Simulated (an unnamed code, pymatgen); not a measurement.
# Simulating diffraction from Mg2B4Ru

Wanted: positions, intensities and indices of the lines of Mg2B4Ru. The structure is made up (other elements in a known structure type) and was relaxed with DFT (r2SCAN) in that symmetry; it need not be stable.

Library: pymatgen 2026.9.24; kinematic powder X-ray diffraction, neutral independent atoms without anomalous dispersion, Lorentz-polarisation factor of an unpolarised beam without monochromator.

## Run 1: Mo Kα (mean) X-rays, λ = 0.71073 Å

File sample.cif:

```cif
data_sample
_cell_length_a 3.03536
_cell_length_b 3.37327
_cell_length_c 14.08832
_cell_angle_alpha 90.0000
_cell_angle_beta 90.0000
_cell_angle_gamma 90.0000
_space_group_name_H-M_alt 'Immm'
_space_group_IT_number 71
loop_
_space_group_symop_operation_xyz
  'x,y,z'
  '-x,-y,-z'
  '-x,-y,z'
  'x,y,-z'
  'x,-y,-z'
  '-x,y,z'
  '-x,y,-z'
  'x,-y,z'
  'x+1/2,y+1/2,z+1/2'
  '-x+1/2,-y+1/2,-z+1/2'
  '-x+1/2,-y+1/2,z+1/2'
  'x+1/2,y+1/2,-z+1/2'
  'x+1/2,-y+1/2,-z+1/2'
  '-x+1/2,y+1/2,z+1/2'
  '-x+1/2,y+1/2,-z+1/2'
  'x+1/2,-y+1/2,z+1/2'
loop_
_atom_site_label
_atom_site_type_symbol
_atom_site_fract_x
_atom_site_fract_y
_atom_site_fract_z
_atom_site_occupancy
  Ru1 Ru 0.500000 0.000000 0.000000 1
  Mg1 Mg 0.000000 0.000000 0.81844 1
  B1 B 0.500000 0.000000 0.56276 1
  B2 B 0.000000 0.000000 0.61851 1
```

run.py:

```python
from pymatgen.analysis.diffraction.xrd import XRDCalculator
from pymatgen.io.cif import CifParser

s = CifParser("sample.cif", occupancy_tolerance=1.01).parse_structures(primitive=False)[0]
print(s.composition.formula, "|", len(s), "sites | density %.3f g/cm^3" % s.density)
calc = XRDCalculator(wavelength="MoKa", debye_waller_factors={"Ru": 1.02, "Mg": 1.21, "B": 2.02})
pat = calc.get_pattern(s, two_theta_range=(1, 40))
print("2theta      d       I   hkl x multiplicity")
for tt, d, i, hkls in zip(pat.x, pat.d_hkls, pat.y, pat.hkls):
    if i >= 0.1:
        print("%7.3f %7.4f %7.2f  " % (tt, d, i) + " ".join("(" + " ".join(map(str, h["hkl"])) + ")x%d" % h["multiplicity"] for h in hkls))
```

```console
$ python run.py
```

```text
Mg4 B8 Ru2 | 14 sites | density 4.442 g/cm^3
2theta      d       I   hkl x multiplicity
  5.783  7.0442  100.00  (0 0 2)x2
 11.582  3.5221   16.39  (0 0 4)x2
 12.438  3.2805   41.50  (0 1 1)x4
 13.757  2.9673   21.50  (1 0 1)x4
 14.906  2.7397    9.32  (0 1 3)x4
 16.026  2.5492   43.01  (1 0 3)x4
 17.410  2.3481   15.84  (0 0 6)x2
 18.123  2.2564    4.40  (1 1 0)x4
 18.917  2.1625   37.81  (0 1 5)x4
 19.038  2.1488   58.77  (1 1 2)x8
 19.818  2.0651    3.69  (1 0 5)x4
 21.560  1.8999   29.20  (1 1 4)x8
 23.284  1.7610    1.11  (0 0 8)x2
 23.730  1.7284    7.36  (0 1 7)x4
 24.326  1.6866   10.28  (0 2 0)x2
 24.462  1.6774   10.30  (1 0 7)x4
 25.025  1.6403    3.80  (0 2 2)x4
 25.233  1.6269    3.51  (1 1 6)x8
 27.019  1.5212    3.21  (0 2 4)x4
 27.083  1.5177    7.02  (2 0 0)x2
 27.717  1.4836    2.67  (2 0 2)x4
 28.051  1.4663    5.14  (1 2 1)x8
 28.987  1.4199    1.75  (0 1 9)x4
 29.220  1.4088    2.44  (0 0 10)x2
 29.267  1.4066   13.15  (1 2 3)x8
 29.543  1.3938    2.34  (2 0 4)x4
 29.598  1.3913    8.07  (1 0 9)x4
 29.663  1.3883   10.55  (1 1 8)x8
 29.902  1.3774    6.87  (2 1 1)x8
 30.071  1.3699    5.50  (0 2 6)x4
 31.052  1.3276    1.91  (2 1 3)x8
 31.571  1.3063    1.69  (1 2 5)x8
[... 21 lines left out ...]
```

Time and hardware: 1.5 s on 4 threads of Arm Neoverse V1 (shared host), peak memory 0.19 GiB.

53 lines are printed; the strongest is 002 at 5.78° (d = 7.044 Å).

## Run 2: Mo Kα (mean) X-rays, λ = 0.71073 Å

Changes to sample.cif:

```diff
@@ -35,2 +35,4 @@
-  Ru1 Ru 0.500000 0.000000 0.000000 1
-  Mg1 Mg 0.000000 0.000000 0.81844 1
+  Ru1 Ru 0.500000 0.000000 0.000000 0.92
+  Mg1 Mg 0.500000 0.000000 0.000000 0.08
+  Mg2 Mg 0.000000 0.000000 0.81844 0.96
+  Ru2 Ru 0.000000 0.000000 0.81844 0.04
```

```console
$ python run.py
```

```text
Mg4 B8 Ru2 | 14 sites | density 4.442 g/cm^3
2theta      d       I   hkl x multiplicity
  5.783  7.0442  100.00  (0 0 2)x2
 11.582  3.5221   17.40  (0 0 4)x2
 12.438  3.2805   49.44  (0 1 1)x4
 13.757  2.9673   21.83  (1 0 1)x4
 14.906  2.7397    7.47  (0 1 3)x4
 16.026  2.5492   55.14  (1 0 3)x4
 17.410  2.3481   20.09  (0 0 6)x2
 18.123  2.2564    3.29  (1 1 0)x4
 18.917  2.1625   48.04  (0 1 5)x4
 19.038  2.1488   73.38  (1 1 2)x8
 19.818  2.0651    2.97  (1 0 5)x4
 21.560  1.8999   34.41  (1 1 4)x8
 23.284  1.7610    0.86  (0 0 8)x2
 23.730  1.7284    8.21  (0 1 7)x4
 24.326  1.6866   13.23  (0 2 0)x2
 24.462  1.6774   12.15  (1 0 7)x4
 25.025  1.6403    3.71  (0 2 2)x4
 25.233  1.6269    2.82  (1 1 6)x8
 27.019  1.5212    3.45  (0 2 4)x4
 27.083  1.5177    9.03  (2 0 0)x2
 27.717  1.4836    2.60  (2 0 2)x4
 28.051  1.4663    5.23  (1 2 1)x8
 28.987  1.4199    1.64  (0 1 9)x4
 29.220  1.4088    2.95  (0 0 10)x2
 29.267  1.4066   16.86  (1 2 3)x8
 29.543  1.3938    2.52  (2 0 4)x4
 29.598  1.3913   10.11  (1 0 9)x4
 29.663  1.3883   13.51  (1 1 8)x8
 29.902  1.3774    8.23  (2 1 1)x8
 30.071  1.3699    6.98  (0 2 6)x4
 31.052  1.3276    1.54  (2 1 3)x8
 31.571  1.3063    1.39  (1 2 5)x8
[... 21 lines left out ...]
```

It took 1.5 s on 4 threads of Arm Neoverse V1, with other jobs on the host, peak memory 0.19 GiB.

53 lines are printed; the strongest is 002 at 5.78° (d = 7.044 Å), with Ru on site 1 exchanged with Mg on site 2, x = 0.08.

## Run 3: Mo Kα (mean) X-rays, λ = 0.71073 Å

Changes to sample.cif:

```diff
@@ -35,4 +35,4 @@
-  Ru1 Ru 0.500000 0.000000 0.000000 0.92
-  Mg1 Mg 0.500000 0.000000 0.000000 0.08
-  Mg2 Mg 0.000000 0.000000 0.81844 0.96
-  Ru2 Ru 0.000000 0.000000 0.81844 0.04
+  Ru1 Ru 0.500000 0.000000 0.000000 0.85
+  Mg1 Mg 0.500000 0.000000 0.000000 0.15
+  Mg2 Mg 0.000000 0.000000 0.81844 0.925
+  Ru2 Ru 0.000000 0.000000 0.81844 0.075
```

```console
$ python run.py
```

```text
Mg4 B8 Ru2 | 14 sites | density 4.442 g/cm^3
2theta      d       I   hkl x multiplicity
  5.783  7.0442  100.00  (0 0 2)x2
 11.582  3.5221   18.57  (0 0 4)x2
 12.438  3.2805   59.20  (0 1 1)x4
 13.757  2.9673   22.20  (1 0 1)x4
 14.906  2.7397    5.64  (0 1 3)x4
 16.026  2.5492   70.59  (1 0 3)x4
 17.410  2.3481   25.47  (0 0 6)x2
 18.123  2.2564    2.23  (1 1 0)x4
 18.917  2.1625   61.02  (0 1 5)x4
 19.038  2.1488   91.75  (1 1 2)x8
 19.818  2.0651    2.25  (1 0 5)x4
 21.560  1.8999   40.79  (1 1 4)x8
 23.284  1.7610    0.62  (0 0 8)x2
 23.730  1.7284    9.22  (0 1 7)x4
 24.326  1.6866   16.99  (0 2 0)x2
 24.462  1.6774   14.40  (1 0 7)x4
 25.025  1.6403    3.61  (0 2 2)x4
 25.233  1.6269    2.14  (1 1 6)x8
 27.019  1.5212    3.73  (0 2 4)x4
 27.083  1.5177   11.59  (2 0 0)x2
 27.717  1.4836    2.53  (2 0 2)x4
 28.051  1.4663    5.34  (1 2 1)x8
 28.987  1.4199    1.51  (0 1 9)x4
 29.220  1.4088    3.58  (0 0 10)x2
 29.267  1.4066   21.58  (1 2 3)x8
 29.543  1.3938    2.73  (2 0 4)x4
 29.598  1.3913   12.67  (1 0 9)x4
 29.663  1.3883   17.29  (1 1 8)x8
 29.902  1.3774    9.90  (2 1 1)x8
 30.071  1.3699    8.84  (0 2 6)x4
 31.052  1.3276    1.16  (2 1 3)x8
 31.571  1.3063    1.08  (1 2 5)x8
[... 21 lines left out ...]
```

Run time: 1.5 s on 4 threads of Arm Neoverse V1 (shared host), peak memory 0.19 GiB.

53 lines are printed; the strongest is 002 at 5.78° (d = 7.044 Å), with Ru on site 1 exchanged with Mg on site 2, x = 0.15.

## Run 4: Mo Kα (mean) X-rays, λ = 0.71073 Å

Changes to sample.cif:

```diff
@@ -35,4 +35,4 @@
-  Ru1 Ru 0.500000 0.000000 0.000000 0.85
-  Mg1 Mg 0.500000 0.000000 0.000000 0.15
-  Mg2 Mg 0.000000 0.000000 0.81844 0.925
-  Ru2 Ru 0.000000 0.000000 0.81844 0.075
+  Ru1 Ru 0.500000 0.000000 0.000000 0.75
+  Mg1 Mg 0.500000 0.000000 0.000000 0.25
+  Mg2 Mg 0.000000 0.000000 0.81844 0.875
+  Ru2 Ru 0.000000 0.000000 0.81844 0.125
```

```console
$ python run.py
```

```text
Mg4 B8 Ru2 | 14 sites | density 4.442 g/cm^3
2theta      d       I   hkl x multiplicity
  5.783  7.0442   74.27  (0 0 2)x2
 11.582  3.5221   15.62  (0 0 4)x2
 12.438  3.2805   60.42  (0 1 1)x4
 13.757  2.9673   17.05  (1 0 1)x4
 14.906  2.7397    2.03  (0 1 3)x4
 16.026  2.5492   79.61  (1 0 3)x4
 17.410  2.3481   28.33  (0 0 6)x2
 18.123  2.2564    0.54  (1 1 0)x4
 18.917  2.1625   68.04  (0 1 5)x4
 19.038  2.1488  100.00  (1 1 2)x8
 19.818  2.0651    0.82  (1 0 5)x4
 21.560  1.8999   40.97  (1 1 4)x8
 23.284  1.7610    0.19  (0 0 8)x2
 23.730  1.7284    8.47  (0 1 7)x4
 24.326  1.6866   19.25  (0 2 0)x2
 24.462  1.6774   14.47  (1 0 7)x4
 25.025  1.6403    2.54  (0 2 2)x4
 25.233  1.6269    0.79  (1 1 6)x8
 27.019  1.5212    3.22  (0 2 4)x4
 27.083  1.5177   13.14  (2 0 0)x2
 27.717  1.4836    1.77  (2 0 2)x4
 28.051  1.4663    4.12  (1 2 1)x8
 28.987  1.4199    0.94  (0 1 9)x4
 29.220  1.4088    3.72  (0 0 10)x2
 29.267  1.4066   24.34  (1 2 3)x8
 29.543  1.3938    2.35  (2 0 4)x4
 29.598  1.3913   13.87  (1 0 9)x4
 29.663  1.3883   19.48  (1 1 8)x8
 29.902  1.3774   10.19  (2 1 1)x8
 30.071  1.3699    9.84  (0 2 6)x4
 31.052  1.3276    0.43  (2 1 3)x8
 31.571  1.3063    0.43  (1 2 5)x8
[... 18 lines left out ...]
```

Run time: 1.5 s on 4 threads of Arm Neoverse V1, with other jobs on the host, peak memory 0.19 GiB.

50 lines are printed; the strongest is 112 at 19.04° (d = 2.149 Å), with Ru on site 1 exchanged with Mg on site 2, x = 0.25.

## Run 5: Mo Kα (mean) X-rays, λ = 0.71073 Å

Changes to sample.cif:

```diff
@@ -35,4 +35,4 @@
-  Ru1 Ru 0.500000 0.000000 0.000000 0.75
-  Mg1 Mg 0.500000 0.000000 0.000000 0.25
-  Mg2 Mg 0.000000 0.000000 0.81844 0.875
-  Ru2 Ru 0.000000 0.000000 0.81844 0.125
+  Ru1 Ru 0.500000 0.000000 0.000000 0.6
+  Mg1 Mg 0.500000 0.000000 0.000000 0.4
+  Mg2 Mg 0.000000 0.000000 0.81844 0.8
+  Ru2 Ru 0.000000 0.000000 0.81844 0.2
```

```console
$ python run.py
```

```text
Mg4 B8 Ru2 | 14 sites | density 4.442 g/cm^3
2theta      d       I   hkl x multiplicity
  5.783  7.0442   33.05  (0 0 2)x2
 11.582  3.5221    9.55  (0 0 4)x2
 12.438  3.2805   54.24  (0 1 1)x4
 13.757  2.9673    8.32  (1 0 1)x4
 16.026  2.5492   83.93  (1 0 3)x4
 17.410  2.3481   29.24  (0 0 6)x2
 18.123  2.2564    0.32  (1 1 0)x4
 18.917  2.1625   70.50  (0 1 5)x4
 19.038  2.1488  100.00  (1 1 2)x8
 21.560  1.8999   35.76  (1 1 4)x8
 23.730  1.7284    6.26  (0 1 7)x4
 24.326  1.6866   20.43  (0 2 0)x2
 24.462  1.6774   12.65  (1 0 7)x4
 25.025  1.6403    0.96  (0 2 2)x4
 27.019  1.5212    2.08  (0 2 4)x4
 27.083  1.5177   13.94  (2 0 0)x2
 27.717  1.4836    0.66  (2 0 2)x4
 28.051  1.4663    2.04  (1 2 1)x8
 28.987  1.4199    0.23  (0 1 9)x4
 29.220  1.4088    3.44  (0 0 10)x2
 29.267  1.4066   25.66  (1 2 3)x8
 29.543  1.3938    1.52  (2 0 4)x4
 29.598  1.3913   13.96  (1 0 9)x4
 29.663  1.3883   20.50  (1 1 8)x8
 29.902  1.3774    9.27  (2 1 1)x8
 30.071  1.3699   10.15  (0 2 6)x4
 32.378  1.2746    7.60  (2 0 6)x4
 33.245  1.2423   19.26  (2 1 5)x8
 34.530  1.1974    8.98  (0 1 11)x4
 34.600  1.1950    0.53  (1 1 10)x8
 34.770  1.1893    6.63  (1 2 7)x8
 35.238  1.1740    1.51  (0 0 12)x2
[... 10 lines left out ...]
```

Run time: 1.5 s on 4 threads of Arm Neoverse V1, with other jobs on the host, peak memory 0.19 GiB.

42 lines are printed; the strongest is 112 at 19.04° (d = 2.149 Å), with Ru on site 1 exchanged with Mg on site 2, x = 0.4.

**Reading.** The cell of run 1 is orthorhombic, Immm. All indices obey h+k+l=2n, so the lattice is body-centred (I). The space group sets no further condition on zones or rows. Absences alone leave I222, I2_12_12_1, I2mm, Im2m, Imm2 and Immm; intensities must choose among them.

[Logs are printed without paths, hosts, clocks, repeated set-up lines and the standing remarks that a program may print on its own settings, such as how far it seeks lower states.]

[A formula made up here can match a known compound.]
